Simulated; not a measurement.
# How many bands does the GW gap of GeS (puckered monolayer (GeS type)) need?

Wanted: a G0W0 gap for GeS (puckered monolayer (GeS type)) that is converged in bands and cutoff, or an estimate of the limit.

Method: G0W0 on LDA, plane waves, PAW.

This is a report of a sequence of runs, with most program output left out.

**1. The structure**

The cell holds 4 atoms: 2 Ge and 2 S. Its edges and angles: a = 3.970 Å, b = 3.705 Å, c = 28.000 Å, α = 90.0°, β = 90.0°, γ = 90.0°. Vacuum lies along c.

The structure was relaxed with LDA. The runs that relaxed it are not among those shown. The default PAW set here is soft_2. Its files were made with PBE. The Coulomb interaction is cut off across the vacuum.

**2. 177 empty bands, screening to 33 eV**

G0W0 replaces the xc potential by the self-energy, built once from these orbitals. Only a window of levels is corrected, while the sums run over the empty bands that the input names.

Contents of input.yaml:

```yaml
crystal:
  lattice:
    - [3.9697421728, 0.0, 0.0]
    - [0.0, 3.7053960299, 0.0]
    - [0.0, 0.0, 28.0]
  atoms:
    - { symbol: Ge, position: [0.0914255249, 0.0, 0.5428873897] }
    - { symbol: S, position: [0.5085744751, 0.5, 0.5407494263] }
    - { symbol: Ge, position: [0.5914255249, 0.5, 0.4571126103] }
    - { symbol: S, position: [0.0085744751, 0.0, 0.4592505737] }
  periodic: [true, true, false]
kpoints:
  mp_grid: { grid: [6, 6, 1] }
hamiltonian:
  xc: lda
scf:
  occupations: { method: fixed }
gw:
  n_empty_bands: 177
  ecut_chi: 33.0
  qp_bands: [v2, c2]
  qp_kpoints: band_edges
  screening: { model: contour_deformation }
```

The run is started by

```
> dft run input.yaml --threads 3 --pin off --max-ram 92160MiB --backend cuda --events-out ev --progress --plain --runs-dir out --devices 1 --max-vram 13GiB  # rebuilt from the run's record
```

Wall time 32 s (1 × NVIDIA H100 80GB HBM3 (shared by 6 runs) with 3 threads of AMD EPYC 7R13 (Zen 3), shared host); peak memory 1.7 GiB.

Numbers from this step:

| Item | Value |
| --- | --- |
| bands summed | 197 |
| plane waves in the screening matrix | 183 |
| q-points in the mesh | 36 |
| G0W0 gap on the mesh | 1.911 eV |
| k of the valence top | 0.3333, 0, 0 |
| k of the conduction bottom | 0, 0, 0 |
| starting gap on the mesh | 1.510 eV |
| Z at the valence top | 0.7344 |
| Z at the conduction bottom | 0.7534 |
| least direct G0W0 gap on the computed points | 2.316 eV |

The gap on the mesh goes from 1.51 eV to 1.91 eV, a correction of +0.40 eV. Between the two edge states, bare exchange in place of the xc potential would open the gap by 4.56 eV, and correlation takes back 4.16 eV.

**3. 501 empty bands, screening to 66 eV**

Another rung: the empty bands reach about as high as the screening cutoff, so the two stay in balance.

input.yaml: that of step 2 with these lines changed.

```diff
@@ -18,4 +18,4 @@
 gw:
-  n_empty_bands: 177
-  ecut_chi: 33.0
+  n_empty_bands: 501
+  ecut_chi: 66.0
   qp_bands: [v2, c2]
```

It took 83 s on 1 × NVIDIA H100 80GB HBM3 (shared by 6 runs) with 3 threads; peak memory 3 GiB; 2.6 min of CPU time.

Numbers from this step:

- bands summed: 521
- plane waves in the screening matrix: 533
- q-points in the mesh: 36
- G0W0 gap on the mesh: 2.081 eV
- k of the valence top: 0.3333, 0, 0
- k of the conduction bottom: 0, 0, 0
- starting gap on the mesh: 1.510 eV
- Z at the valence top: 0.7263
- Z at the conduction bottom: 0.7505
- least direct G0W0 gap on the computed points: 2.409 eV

Against the run with 6×6×1 mesh, 177 empty bands, screening to 33 eV, the gap moves by +0.17 eV.

**4. 1078 empty bands, screening to 110 eV**

input.yaml: that of step 3 with these lines changed.

```diff
@@ -17,5 +17,6 @@
   occupations: { method: fixed }
+  convergence: { dr2_threshold: 1.0e-10 }
 gw:
-  n_empty_bands: 501
-  ecut_chi: 66.0
+  n_empty_bands: 1078
+  ecut_chi: 110.0
   qp_bands: [v2, c2]
```

Wall time 3.3 min (1 × NVIDIA H100 80GB HBM3 (shared by 6 runs) with 3 threads); peak memory 6.2 GiB; 5.5 min of CPU time.

This step gave:

```
bands summed                                 : 1098
plane waves in the screening matrix          : 1103
G0W0 gap on the mesh                         : 2.218 eV
k of the valence top                         : 0.3333, 0, 0
k of the conduction bottom                   : 0, 0, 0
starting gap on the mesh                     : 1.510 eV
least direct G0W0 gap on the computed points : 2.495 eV
```

Against the run with 6×6×1 mesh, 501 empty bands, screening to 66 eV, the gap moves by +0.14 eV.

**5. Changing the k mesh: 4×4×1 mesh, 501 empty bands, screening to 66 eV**

A second mesh at equal bands and cutoff isolates the sampling error. Bands and cutoff differ from the step before, so it is read against an earlier run that matches them.

input.yaml: that of step 4 with these lines changed.

```diff
@@ -12,3 +12,3 @@
 kpoints:
-  mp_grid: { grid: [6, 6, 1] }
+  mp_grid: { grid: [4, 4, 1] }
 hamiltonian:
@@ -17,6 +17,5 @@
   occupations: { method: fixed }
-  convergence: { dr2_threshold: 1.0e-10 }
 gw:
-  n_empty_bands: 1078
-  ecut_chi: 110.0
+  n_empty_bands: 501
+  ecut_chi: 66.0
   qp_bands: [v2, c2]
```

Wall time 41 s (1 × NVIDIA H100 80GB HBM3 (shared by 6 runs) with 3 threads); peak memory 2.2 GiB.

Numbers from this step:

```yaml
bands_summed: 521
plane_waves_in_the_screening_matrix: 533
g0w0_gap_on_the_mesh: 2.505 eV
k_of_the_valence_top: -0.5, 0, 0
k_of_the_conduction_bottom: 0, 0, 0
starting_gap_on_the_mesh: 1.886 eV
least_direct_g0w0_gap_on_the_computed_points: 2.735 eV
```

Against the run with 6×6×1 mesh, 501 empty bands, screening to 66 eV, the gap moves by +0.42 eV, while the start moved by +0.38 eV. A band edge is found at another k point on this mesh.

**6. Changing the k mesh: 2×2×1 mesh, 501 empty bands, screening to 66 eV**

input.yaml: that of step 5 with these lines changed.

```diff
@@ -12,3 +12,3 @@
 kpoints:
-  mp_grid: { grid: [4, 4, 1] }
+  mp_grid: { grid: [2, 2, 1] }
 hamiltonian:
```

Wall time 13 s (1 × NVIDIA H100 80GB HBM3 (shared by 6 runs) with 3 threads); peak memory 1.8 GiB; 21 s of CPU time.

Numbers from this step:

```
bands summed                                 : 521
plane waves in the screening matrix          : 533
G0W0 gap on the mesh                         : 1.881 eV
k of the valence top                         : -0.5, 0, 0
k of the conduction bottom                   : 0, 0, 0
starting gap on the mesh                     : 1.823 eV
least direct G0W0 gap on the computed points : 2.076 eV
```

Against the run with 4×4×1 mesh, 501 empty bands, screening to 66 eV, the gap moves by −0.62 eV, while the start moved by −0.06 eV.

**7. Changing the k mesh: 8×8×1 mesh, 501 empty bands, screening to 66 eV**

input.yaml: that of step 6 with these lines changed.

```diff
@@ -12,3 +12,3 @@
 kpoints:
-  mp_grid: { grid: [2, 2, 1] }
+  mp_grid: { grid: [8, 8, 1] }
 hamiltonian:
```

The job ended after 2.8 min (1 × NVIDIA H100 80GB HBM3 (shared by 6 runs) with 3 threads; peak memory 3.8 GiB; 5.3 min of CPU time).

This step gave:

| Quantity | Value |
| --- | --- |
| bands summed | 521 |
| plane waves in the screening matrix | 533 |
| G0W0 gap on the mesh | 1.877 eV |
| k of the valence top | 0.375, 0, 0 |
| k of the conduction bottom | 0, 0.375, 0 |
| starting gap on the mesh | 1.207 eV |
| least direct G0W0 gap on the computed points | 2.043 eV |

Against the run with 2×2×1 mesh, 501 empty bands, screening to 66 eV, the gap moves by −0.004 eV, while the start moved by −0.62 eV. A band edge is found at another k point on this mesh.

**8. The runs together**

Times are wall times on 1 × NVIDIA H100 80GB HBM3 (shared by 6 runs) with 3 threads of AMD EPYC 7R13 (Zen 3), shared host, good to a factor of about two.

```csv
mesh,files,frequency,bands summed,cutoff (eV),start (eV),G0W0 (eV),time,host memory (GiB)
6×6×1,default PAW,contour deformation,197,33,1.510,1.911,32 s,1.7
6×6×1,default PAW,contour deformation,521,66,1.510,2.081,83 s,3.0
6×6×1,default PAW,contour deformation,1098,110,1.510,2.218,3.3 min,6.2
4×4×1,default PAW,contour deformation,521,66,1.886,2.505,41 s,2.2
2×2×1,default PAW,contour deformation,521,66,1.823,1.881,13 s,1.8
8×8×1,default PAW,contour deformation,521,66,1.207,1.877,2.8 min,3.8
```

How the two edges are built up, in eV (the quasiparticle level is the starting level plus Σx plus Σc less Vxc):

```csv
run,edge,start,Σx,Σc,Vxc,Z,QP
197 bands,valence top,-4.82,-16.71,1.12,-15.93,0.73,-4.47
197 bands,conduction bottom,-3.31,-6.19,-3.04,-9.97,0.75,-2.56
521 bands,valence top,-4.82,-16.71,0.76,-15.93,0.73,-4.83
521 bands,conduction bottom,-3.31,-6.19,-3.23,-9.97,0.75,-2.75
1098 bands,valence top,-4.82,-16.71,0.50,-15.93,0.72,-5.09
1098 bands,conduction bottom,-3.31,-6.19,-3.35,-9.97,0.75,-2.87
```

**9. What came out**

```yaml
197_bands_33_ev: 1.911 eV
521_bands_66_ev: 2.081 eV
1098_bands_110_ev: 2.218 eV
estimated_limit_in_bands_and_cutoff: 2.34 eV
mesh_and_start: 6×6×1, LDA
```

What this shows: A line in one over the bands through the two highest rungs gives 2.34 eV, +0.12 eV from the top rung; the pair below gives 2.19 eV, so the estimate is still climbing. The rungs stand 0.43 eV (197 bands), 0.26 eV (521 bands) and 0.12 eV (1098 bands) from it. From 197 to 1098 bands the gap moves by +0.31 eV while the time grows 6.3-fold. Σc changes by −0.61 eV at the valence top and −0.31 eV at the conduction bottom, so the valence edge carries most of the change. On the 4×4×1 mesh in place of 6×6×1 the gap differs by +0.42 eV, of which +0.38 eV is already in the start. On the 2×2×1 mesh in place of 6×6×1 the gap differs by −0.20 eV, of which +0.31 eV is already in the start. On the 8×8×1 mesh in place of 6×6×1 the gap differs by −0.20 eV, of which −0.30 eV is already in the start. The 6×6×1 mesh misses a band edge: over a band path and its finer mesh (run apart) the LDA gap is 1.17 eV, so the G0W0 gap over the zone may lie about 0.34 eV below its value on the mesh. The mesh in the plane is coarse for a sheet; gap and any exciton binding can still move on denser ones. The many-body steps are scalar-relativistic: spin-orbit coupling is not in them.

[Paths, hosts, dates, memory and timing lines, banners, echoed tables and standing remarks are left out of the program output.]

[Logs are printed without paths, hosts, clocks, repeated set-up lines and the standing remarks that a program may print on its own settings, such as how far it seeks lower states.]

[Runs of the session that timed out or met a known fault of the program may be left out.]

[Cells called generated may have been cut or substituted from an entry of the Crystallography Open Database or the Materials Project.]

[Hosts, paths, dates, database ids (printed as entryN), source tags and the programs' standing remarks are cut or masked in the printed files.]
